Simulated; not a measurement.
# W(100) slab, 5 layers: following an unstable mode

Which phase does W(100) slab, 5 layers fall into along its unstable mode, and how much energy does it gain?

Calculated with an electronic-structure code; DFT PBEsol, scalar-relativistic, plane waves, PAW; PAW set soft_1.

## 1. Set-up

The cell holds 5 atoms: 5 W. Its edges and angles: a = 3.080 Å, b = 3.080 Å, c = 36.460 Å, α = 90.0°, β = 90.0°, γ = 90.0°. Vacuum lies along c.

## 2. Phonons on a q mesh

The cell comes from relaxations at this level that are not shown. Stability and thermal properties need the whole zone. Linear response on a 2×2×1 q mesh gives force constants as far as a supercell of that size would.

Contents of input.yaml:

```yaml
crystal:
  lattice:
    - [3.0799851754, 0.0, 0.0]
    - [0.0, 3.0799851754, 0.0]
    - [0.0, 0.0, 36.4599902]
  atoms:
    - { symbol: W, position: [0.0, 0.0, 0.1799194055] }
    - { symbol: W, position: [0.5, 0.5, 0.2206138429] }
    - { symbol: W, position: [0.0, 0.0, 0.2650850959] }
    - { symbol: W, position: [0.5, 0.5, 0.3095563489] }
    - { symbol: W, position: [0.0, 0.0, 0.3502507863] }
  periodic: [true, true, false]
kpoints:
  mp_grid: { grid: [12, 12, 1] }
hamiltonian:
  xc: pbesol
  pseudopotentials: { kind: paw, paw: { folder: soft_1 }, xc_functional: pbe }
scf:
  occupations: { method: methfessel_paxton, width: 0.2 }
output:
  eigenvalues: true
phonons:
  method: dfpt
  qmesh: [2, 2, 1]
  temperatures: { t_max: 1000, t_step: 50 }
  qpath:
    path: [[0.0, 0.0, 0.0], [0.0, 0.5, 0.0], [0.5, 0.5, 0.0], [0.0, 0.0, 0.0]]
    npoints: 10
```

Run with:

```sh
dft run input.yaml --threads 8 --pin off --max-ram 16384MiB --backend cpu --events-out ev --progress --plain --runs-dir out
```

Numbers of over 12 decimals in the logs are rounded to 6 here.

What it wrote:

```text
Warning: crystal.symmetry: narrowed to the stabiliser of the run's FFT grids — unitary ops 16 → 8. A phonons.method: dfpt run fills in the rows of the dynamical matrix that it does not solve by its symmetry operations, which is exact only for operations that map its FFT grids onto themselves: filled in by any other, the frequencies could depend on the order in which like atoms are typed, or, by more than the grids' own error, on where the crystal sits among the grids' points. Excluded: 8 operations. The run can therefore solve more perturbations, solve them on more k-points, or both, and cost more. [rest of the remark cut]
Engine: dft, aarch64-unknown-linux-gnu
Pseudopotentials: kind: paw
Pseudopotential: W, paw, valence charge 14, recommended cutoff 420 eV (normal), soft_1/W.paw
Functional definition: PBEsol
  exchange = pbesol_x
  correlation = pbesol_c
Crystal: 5 atoms, lattice volume = 345.871 Å³
Basis set: ecut = 420 eV, 6801 PW (Γ), exchange–correlation on 48×48×500 points (8 copies of the dense FFT grid, shifted against one another)
Bands: 42, of which v1, the nominal top of the filled ones, is band 35 counted from 1 (34 counted from 0)
Symmetry: 16 space group operations
k-points: 28 of 144 (irreducible under 8 space group operations)
Non-local potential: W, projectors of the file, l = 0: 3, l = 1: 2, l = 2: 2, l = 3: 1
PAW form: soft (Blöchl's): semilocal exchange-correlation on the pseudo side does not see the compensation charge
PAW frozen core: W, regenerated for the run's functional, and the local potential with it (the file was generated under x = pbe(κ = 0.804, μ = 0.219515), c = pbe(β = 0.066725))
PAW one-centre angular grid: W, 590 points (default); XC on 64 Gauss nodes
Initial density: superposition of atomic densities (neutral atoms: chi_scale 0, normalization atom)
Initial wavefunctions: pseudopotential atomic-orbital guess
Functional: x = pbesol(κ = 0.804, μ = 0.123457), c = pbesol(β = 0.046)
SCF iter   1: F=—  HF=-51286.480712 eV  |F-HF|=—  |Δ(HF+E_count)|=         —  Δρ=3.80e-2  dr2=3.50e1  ethr=3.10e-3  ⟨swp⟩=12.1  Hψ=7991  notcnv=0
preconditioner: auto → LDOS  [metal: Δε(μ)=0.022 eV  Ē_g=5.205 eV  σ=0.200 eV  W_gap=0.09  n_scr=44 (ndim 8)  ℏωp=10.9 eV  f_vac=0.709  D(μ)=6.72/eV (n_scr^D=20)  β→1.0]
SCF iter   2: F=—  HF=-51283.300208 eV  |F-HF|=—  |Δ(HF+E_count)|=    3.18e0  S|Δr|=    0.00e0  Δρ=2.24e-2  dr2=4.42e0  ethr=3.10e-3  ⟨swp⟩=5.6  Hψ=3735  notcnv=0  defer=22
SCF iter   3: F=—  HF=-51282.624287 eV  |F-HF|=—  |Δ(HF+E_count)|=   6.76e-1  S|Δr|=    0.00e0  Δρ=6.16e-3  dr2=5.10e-1  ethr=3.10e-3  ⟨swp⟩=4.2  Hψ=2994  notcnv=0  defer=25
SCF iter   4: F=—  HF=-51282.527854 eV  |F-HF|=—  |Δ(HF+E_count)|=   9.64e-2  S|Δr|=    0.00e0  Δρ=1.73e-3  dr2=2.41e-2  ethr=7.28e-4  ⟨swp⟩=3.2  Hψ=2294  notcnv=0  defer=24
SCF iter   5: F=—  HF=-51282.528813 eV  |F-HF|=—  |Δ(HF+E_count)|=   9.59e-4  S|Δr|=    0.00e0  Δρ=5.96e-4  dr2=3.24e-3  ethr=3.45e-5  ⟨swp⟩=3.7  Hψ=2616  notcnv=0  defer=24
SCF iter   6: F=—  HF=-51282.528974 eV  |F-HF|=—  |Δ(HF+E_count)|=   1.61e-4  S|Δr|=    0.00e0  Δρ=1.98e-4  dr2=4.17e-4  ethr=4.63e-6  ⟨swp⟩=3.6  Hψ=2356  notcnv=0  defer=24
SCF iter   7: F=—  HF=-51282.529006 eV  |F-HF|=—  |Δ(HF+E_count)|=   3.20e-5  S|Δr|=    0.00e0  Δρ=7.92e-5  dr2=3.94e-5  ethr=5.95e-7  ⟨swp⟩=3.5  Hψ=2204  notcnv=0  defer=24
SCF iter   8: F=—  HF=-51282.529027 eV  |F-HF|=—  |Δ(HF+E_count)|=   2.07e-5  S|Δr|=    0.00e0  Δρ=2.53e-5  dr2=3.61e-6  ethr=5.63e-8  ⟨swp⟩=4.0  Hψ=2585  notcnv=0  defer=24
SCF iter   9: F=—  HF=-51282.529342 eV  |F-HF|=—  |Δ(HF+E_count)|=   3.15e-4  S|Δr|=    0.00e0  Δρ=6.35e-6  dr2=2.84e-7  ethr=5.15e-9  ⟨swp⟩=3.7  Hψ=2341  notcnv=0  defer=24
SCF iter  10: F=—  HF=-51282.529342 eV  |F-HF|=—  |Δ(HF+E_count)|=   3.22e-7  S|Δr|=    0.00e0  Δρ=2.49e-6  dr2=2.59e-8  ethr=4.05e-10  ⟨swp⟩=4.1  Hψ=2709  notcnv=0  defer=24
SCF iter  11: F=—  HF=-51282.529342 eV  |F-HF|=—  |Δ(HF+E_count)|=   9.23e-8  S|Δr|=    0.00e0  Δρ=8.90e-7  dr2=3.58e-9  ethr=3.70e-11  ⟨swp⟩=3.8  Hψ=2794  notcnv=0  defer=24
SCF iter  12: F=—  HF=-51282.529342 eV  |F-HF|=—  |Δ(HF+E_count)|=   2.10e-8  S|Δr|=    0.00e0  Δρ=2.48e-7  dr2=2.29e-10  ethr=5.12e-12  ⟨swp⟩=3.9  Hψ=2851  notcnv=0  defer=24
SCF iter  13: F=—  HF=-51282.529342 eV  |F-HF|=—  |Δ(HF+E_count)|=   4.43e-9  S|Δr|=    0.00e0  Δρ=1.00e-7  dr2=7.30e-11  ethr=1.00e-12  ⟨swp⟩=3.8  Hψ=2495  notcnv=0  defer=24
SCF iter  14: F=-51282.529342 eV  HF=-51282.529342 eV  |F-HF|=1.75e-10  |Δ(HF+E_count)|=   1.86e-9  S|Δr|=    0.00e0  Δρ=2.78e-8  dr2=2.53e-12  ethr=1.00e-12  ⟨swp⟩=18.9  Hψ=10524  notcnv=0
SCF 1 converged in 14 iterations: F = -51282.529342 eV  dr2 = 2.53e-12
  greatest PAW one-centre occupation: 0.999 electrons in one spin orbital (limit 2), on the W atom at site 3 (counted from 0), in its partial waves of l = 0
phonons: the bands overlap, so this run is a metal and interpolates without the dipole-dipole term. If the crystal is really an insulator or semiconductor, its LO-TO splitting is missing
NSCF: frozen V_eff on 28 k-points
NSCF: frozen V_eff on 49 k-points
DFPT response loops at q = (0, 0, 0) (fractional): preconditioner auto → none (partly filled bands, converged f_vac=0.711); β = 0.50; Broyden in place of MSR1
NSCF: frozen V_eff on 98 k-points
DFPT response loops at q = (0, -0.5, 0) (fractional): mixed as the last ones told, above
NSCF: frozen V_eff on 98 k-points
DFPT response loops at q = (-0.5, -0.5, 0) (fractional): mixed as the last ones told, above
SCF converged after 14 iterations
Stability not checked: this state was not tested for a lower state beside it, because cold or Methfessel-Paxton smearing, or corrected tetrahedra, fill the levels in a way that the test cannot read (fill_not_monotonic; see scf.lower_state_search)
Free energy (F): -51282.529342 eV
Harris-Foulkes:  -51282.529342 eV  (|F-HF|=1.75e-10)
Internal energy: -51282.525237 eV  (E = F + TS)
E sigma→0 (E₀):  -51282.528316 eV
Entropy (-TS):   -0.004105 eV (-0.821 meV/atom)
Fermi energy:    -4.334572 eV
--- Per-component energies (eV) ---
  E_band       = -2274.911845
  E_kinetic    = 2113.324667
  E_local      = -307123.243726  (includes V_loc(G=0)·N_el)
  E_nonlocal   = -110.907610
  E_hartree    = 152411.342624
  E_xc         = -1327.128478
  E_vxc        = -1152.332081  (∫ρ·V_xc dr)
  E_paw        = -42257.539013  (= ΣΔE_a)
  E_vpaw       = -824.439341  (= ΣTr[D̂ρ^β])
  E_aug_tail   = 0.000753  (compensation charges beyond the density's cutoff)
  E_ewald      = 145010.516257
  E_core_change = 1.109289  (= ΣΔE_core)
  E_smearing   = -0.004105  (= −TS)
  E_closure    = -0.000000  (closes the sum)
  Σ components = -51282.529342   (vs F -51282.529342, Δ=0.00e0)
--- Band table (eV; the first three rows and the last of 28) ---
  k-point 0: bands = [... 31 lower, -5.0077, -4.9826, -4.7492, -4.6236, -4.5694, -4.1275, -4.1275, -4.1241, ... 3 higher]
  k-point 1: bands = [... 31 lower, -5.0121, -4.9475, -4.7605, -4.6742, -4.5333, -4.4049, -3.6531, -3.5258, ... 3 higher]
  k-point 2: bands = [... 31 lower, -5.2177, -5.1275, -5.0401, -4.9659, -4.1043, -3.9728, -3.3407, -3.2239, ... 3 higher]
  k-point 27: bands = [... 31 lower, -5.1457, -5.1457, -2.3202, -2.3202, -2.2351, -2.0882, -1.6445, -1.6445, ... 3 higher]
--- Phonons (Γ-DFPT): 10 representative perturbations + reference (Σ response iterations 51) ---
  ASR residual: 1.952e-4 → 0.000e0 eV/Å²; symmetrization residual: 6.433e-5 eV/Å²
  The last average, over the group as it would stand without the narrowing to the FFT grids, took up to 2.017e-5 eV/Å² of the zone centre's force constants
  ASR residual per site (eV/Å²): 1.24e-4 1.76e-4 1.95e-4 1.40e-4 1.58e-4
  Γ frequencies (cm⁻¹): 0.00 0.00 0.00 60.23 60.23 86.59 86.59 103.63 150.31 150.31 157.93 172.07 172.07 180.07 200.78
--- Phonons (arbitrary-q DFPT): 3 irreducible q on the 2×2×1 mesh ---
  q = [0.0000, 0.0000, 0.0000] (star 1, of the zone-centre solve; hermiticity 7.49e-6, symmetrization 6.01e-13, taken by the last average 1.17e-6): -0.00 0.00 0.00 60.23 60.23 86.59 86.59 103.63 150.31 150.31 157.93 172.07 172.07 180.07 200.78
  q = [0.0000, -0.5000, 0.0000] (star 2, 15 solved perturbations on 49 of 144 k-point pairs; hermiticity 2.71e-6, symmetrization 2.80e-9, taken by the last average 6.70e-7): -59.69 -33.00 -27.78 -18.24 102.97 110.69 137.30 138.60 144.08 145.13 145.26 151.29 207.65 221.15 233.40
  q = [-0.5000, -0.5000, 0.0000] (star 1, 10 solved perturbations in 385 linear systems a pass and spin channel, the states on 49 of 144 k-point pairs; hermiticity 3.68e-6, symmetrization 2.11e-9, taken by the last average 1.00e-6): -100.79 -100.79 -99.04 -99.04 134.96 134.98 151.23 157.96 157.96 160.63 172.56 200.69 200.69 217.70 217.70
  sum rule: each row above includes the acoustic sum rule's correction from the zone centre's row sums; it moved no ω² by more than (0.54 cm⁻¹)²
  mesh force constants: q→R imaginary residual 9.23e-18; ASR residual 1.952e-4 → 0.000e0 eV/Å²; symmetrization residual 5.329e-15 eV/Å²
  interpolated dispersion: 31 rows × 15 modes
  density of states and harmonic sums: on the 20×20×1 q-mesh, interpolated from the force constants of a 2×2×1 supercell (no non-analytic term)
  largest difference from the sums on the solved wave vectors: F 2.64e-1 eV, S 3.42e-4 and C_V 7.83e-5 eV/K
  zero-point energy: 0.109129 eV/cell   skipped modes (ω ≤ 0): 186, of them read as no rigid motion or as one in doubt: 183 (2.840e0 modes/cell left out, lowest -100.79 cm⁻¹)   left out of the sums: 1.90e-1 of the cell's modes: C_V's classical limit lies that fraction below 3 k_B per atom; for a crystal, a wire or a layer, F and S can be off by more, and a phonons.interpolated_qmesh denser along its periods is the remedy for the sampling
```

The job ended after 8.6 min (8 threads of Arm Neoverse V1, shared host; peak memory 2.6 GiB).

The column dr2 measures how far the density is from self-consistency, as an energy; F and HF (Harris–Foulkes) agree once it is small.

This step gave:

| Quantity | Value |
| --- | --- |
| gap on the k-mesh | 0 eV |
| sum-rule residual before enforcement | 1.95e-4 eV/Å² |
| lowest frequency on the path | -100.8 cm⁻¹ |
| point group | 4/mmm |
| highest frequency on the path or at a solved wavevector | 233.4 cm⁻¹ |
| area per atom | 1.897 Å² |
| highest optical mode at the zone centre (no LO-TO term) | 200.8 cm⁻¹ |
| lowest optical zone-centre mode | 60.23 cm⁻¹ |
| lowest mode on the q mesh (acoustic modes at Γ apart) | -100.8 cm⁻¹ |

Frequencies (cm⁻¹) solved at each irreducible wavevector; negative means imaginary. Frequencies by wavevector, by row:

```
q in reciprocal lattice units  star  mode 1  mode 2  mode 3  mode 4  mode 13  mode 14  mode 15
                        0 0 0     1       0       0       0    60.2    172.1    180.1    200.8
                     0 -0.5 0     2   -59.7     -33   -27.8   -18.2    207.7    221.2    233.4
                  -0.5 -0.5 0     1  -100.8  -100.8     -99     -99    200.7    217.7    217.7
```

Interpolated from a 2×2×1 q mesh, rough between the solved points. Phonon branches along the path, in cm⁻¹:

```
  point  branch 1  branch 2  branch 3  branch 4  branch 12  branch 13  branch 14  branch 15
      Γ         0         0         0        60        172        172        180        201
halfway        19        27        30        40        167        175        205        207
      X       -60       -33       -28       -18        151        208        221        233
halfway       -77       -75       -73       -69        173        206        218        219
      M      -101      -101       -99       -99        201        201        218        218
halfway       -50       -45       -43       -33        178        194        200        201
      Γ         0         0         0        60        172        172        180        201
```

Symmetry leaves 3 wavevectors to solve. The lowest mode among them, the acoustic zeros apart, lies at q = (-0.5, -0.5, 0) and is imaginary, 100.8i cm⁻¹, so the energy falls along it.

## 3. The mode frozen in, largest atomic shift 0 Å

The mode followed lies at q = (-0.5, -0.5, 0) with frequency 100.8i cm⁻¹ and is 2-fold degenerate, the softest among the wavevectors solved. At small amplitude the distorted cell has space group no. 13 by a symmetry search on the positions. The undistorted cell that holds it gives the zero of energy on the same k mesh.

System of this step: W(100) slab, 5 layers. The cell holds 10 atoms: 10 W. Cell: a = 4.356 Å, b = 4.356 Å, c = 36.460 Å, α = 90.0°, β = 90.0°, γ = 90.0°. It derives from W. Vacuum lies along c.

Contents of input.yaml:

```yaml
crystal:
  lattice:
    - [-3.0799851754, -3.0799851754, 0.0]
    - [-3.0799851754, 3.0799851754, 0.0]
    - [0.0, 0.0, -36.4599902]
  atoms:
    - { symbol: W, position: [1.0, 0.0, 0.8200805945] }
    - { symbol: W, position: [0.5, 0.5, 0.8200805945] }
    - { symbol: W, position: [0.0, 0.5, 0.7793861571] }
    - { symbol: W, position: [0.5, 0.0, 0.7793861571] }
    - { symbol: W, position: [0.5, 0.5, 0.7349149041] }
    - { symbol: W, position: [0.0, 0.0, 0.7349149041] }
    - { symbol: W, position: [0.0, 0.5, 0.6904436511] }
    - { symbol: W, position: [0.5, 0.0, 0.6904436511] }
    - { symbol: W, position: [1.0, 0.0, 0.6497492137] }
    - { symbol: W, position: [0.5, 0.5, 0.6497492137] }
  periodic: [true, true, false]
kpoints:
  mp_grid: { grid: [8, 8, 1] }
hamiltonian:
  xc: pbesol
  pseudopotentials: { kind: paw, paw: { folder: soft_1 }, xc_functional: pbe }
scf:
  occupations: { method: methfessel_paxton, width: 0.2 }
output:
  forces: true
  stress: true
  eigenvalues: true
```

What it wrote:

```text
[...]
Crystal: 10 atoms, lattice volume = 691.741 Å³
Basis set: ecut = 420 eV, 13513 PW (Γ), exchange–correlation on 60×60×500 points (8 copies of the dense FFT grid, shifted against one another)
Bands: 84, of which v1, the nominal top of the filled ones, is band 70 counted from 1 (69 counted from 0)
Symmetry: 32 space group operations
[...]
k-points: 15 of 64
[...]
k-point 1: bands = [... 66 lower, -4.7062, -4.6325, -4.5800, -4.3006, -3.7733, -3.4254, -3.1469, -2.9017, ... 10 higher]
  k-point 2: bands = [... 66 lower, -4.8352, -4.6562, -4.4710, -4.0002, -3.8789, -3.5921, -3.5841, -3.5610, ... 10 higher]
  k-point 14: bands = [... 66 lower, -4.3797, -4.3797, -4.3437, -4.3437, -4.2886, -4.2886, -3.4356, -3.4356, ... 10 higher]
  ° read free of the cell's end (the report's vacuum.weakly_bound_levels)
[key lines of the parts left out:]
SCF converged after 10 iterations
Free energy (F): -102565.063284 eV
Fermi energy:    -4.312503 eV
P = ½ c Tr σ = 0.1860 N/m
```

It took 9.5 s on 8 threads; peak memory 2.6 GiB; 71 s of CPU time.

Numbers from this step:

```
energy from the undistorted cell : 0 meV/atom
```

## 4. The mode frozen in, largest atomic shift 0.22 Å

The atoms are moved along the unstable eigenvector, the largest shift by 0.22 Å, with the cell fixed.

input.yaml, the sections that differ from step 3:

```yaml
crystal:
  lattice:
    - [-3.0799851754, -3.0799851754, 0.0]
    - [-3.0799851754, 3.0799851754, 0.0]
    - [0.0, 0.0, -36.4599902]
  atoms:
    - { symbol: W, position: [0.9971160244, -0.0504254663, 0.8200805945] }
    - { symbol: W, position: [0.5028839756, 0.5504254663, 0.8200805945] }
    - { symbol: W, position: [0.0002566829, 0.4955119753, 0.7793861571] }
    - { symbol: W, position: [0.4997433171, 0.0044880247, 0.7793861571] }
    - { symbol: W, position: [0.5, 0.5, 0.7349149041] }
    - { symbol: W, position: [0.0, 0.0, 0.7349149041] }
    - { symbol: W, position: [-0.0002566829, 0.5044880247, 0.6904436511] }
    - { symbol: W, position: [0.5002566829, -0.0044880247, 0.6904436511] }
    - { symbol: W, position: [1.0028839756, 0.0504254663, 0.6497492137] }
    - { symbol: W, position: [0.4971160244, 0.4495745337, 0.6497492137] }
  periodic: [true, true, false]
# kpoints, hamiltonian, scf, output: as in step 3
```

What it wrote:

```text
[...]
Crystal: 10 atoms, lattice volume = 691.741 Å³
Basis set: ecut = 420 eV, 13513 PW (Γ), exchange–correlation on 60×60×500 points (8 copies of the dense FFT grid, shifted against one another)
Bands: 84, of which v1, the nominal top of the filled ones, is band 70 counted from 1 (69 counted from 0)
Symmetry: 4 space group operations
[...]
k-points: 34 of 64
[...]
k-point 1: bands = [... 66 lower, -5.0781, -4.8151, -4.6954, -4.5898, -3.9058, -3.8824, -3.4901, -3.3055, ... 10 higher]
  k-point 2: bands = [... 66 lower, -5.2167, -5.0230, -4.8344, -4.2947, -4.0615, -3.8557, -3.5611, -3.5076, ... 10 higher]
  k-point 33: bands = [... 66 lower, -4.8266, -4.7771, -4.4675, -4.4526, -4.4455, -4.4436, -3.7288, -3.6728, ... 10 higher]
  ° read free of the cell's end (the report's vacuum.weakly_bound_levels)
[key lines of the parts left out:]
SCF converged after 11 iterations
Free energy (F): -102565.353662 eV
Fermi energy:    -4.494000 eV
P = ½ c Tr σ = 3.3484 N/m
```

Run time: 21 s. Hardware: 8 threads; peak memory 3.2 GiB.

Numbers from this step:

| Quantity | Value |
| --- | --- |
| energy from the undistorted cell | -29.67 meV/atom |

The energy, extrapolated to zero smearing, is -29.67 meV/atom against the undistorted cell.

## 5. Energy along the mode, all amplitudes (two of the runs are shown above)

An imaginary frequency means negative curvature, so the energy should fall and then rise again as anharmonic terms take over.

This step gave:

```yaml
depth_at_the_lowest_point_sampled: 29.67 meV/atom
largest_atomic_shift_at_that_point: 0.22 Å
```

Table of energy from the parent by largest atomic shift:

```
largest atomic shift (Å)  energy from the parent (meV/atom)
                   0.000                                  0
                   0.040                              -2.33
                   0.080                              -8.47
                   0.140                              -21.3
                   0.220                              -29.7
                   0.320                               7.36
```

Displacement at unit largest shift by atom:

```
atom  x (Å)  y (Å)  z (Å)  size
  W1   0.75  -0.67   0.00  1.00
  W2  -0.75   0.67   0.00  1.00
  W3   0.06  -0.07   0.00  0.09
  W4  -0.06   0.07   0.00  0.09
  W5   0.00   0.00   0.00  0.00
  W6   0.00   0.00   0.00  0.00
  W7  -0.06   0.07   0.00  0.09
  W8   0.06  -0.07   0.00  0.09
  W9  -0.75   0.67   0.00  1.00
 W10   0.75  -0.67   0.00  1.00
```

The lowest of the steps tried is at 0.22 Å, 29.7 meV/atom below the parent; the bottom of the well need not coincide with a step.

(Continued in part 2 of 2.)

[Logs are printed without paths, hosts, clocks, repeated set-up lines and the standing remarks that a program may print on its own settings, such as how far it seeks lower states.]

[Hosts, paths, dates, database ids (printed as entryN), source tags and the programs' standing remarks are cut or masked in the printed files.]
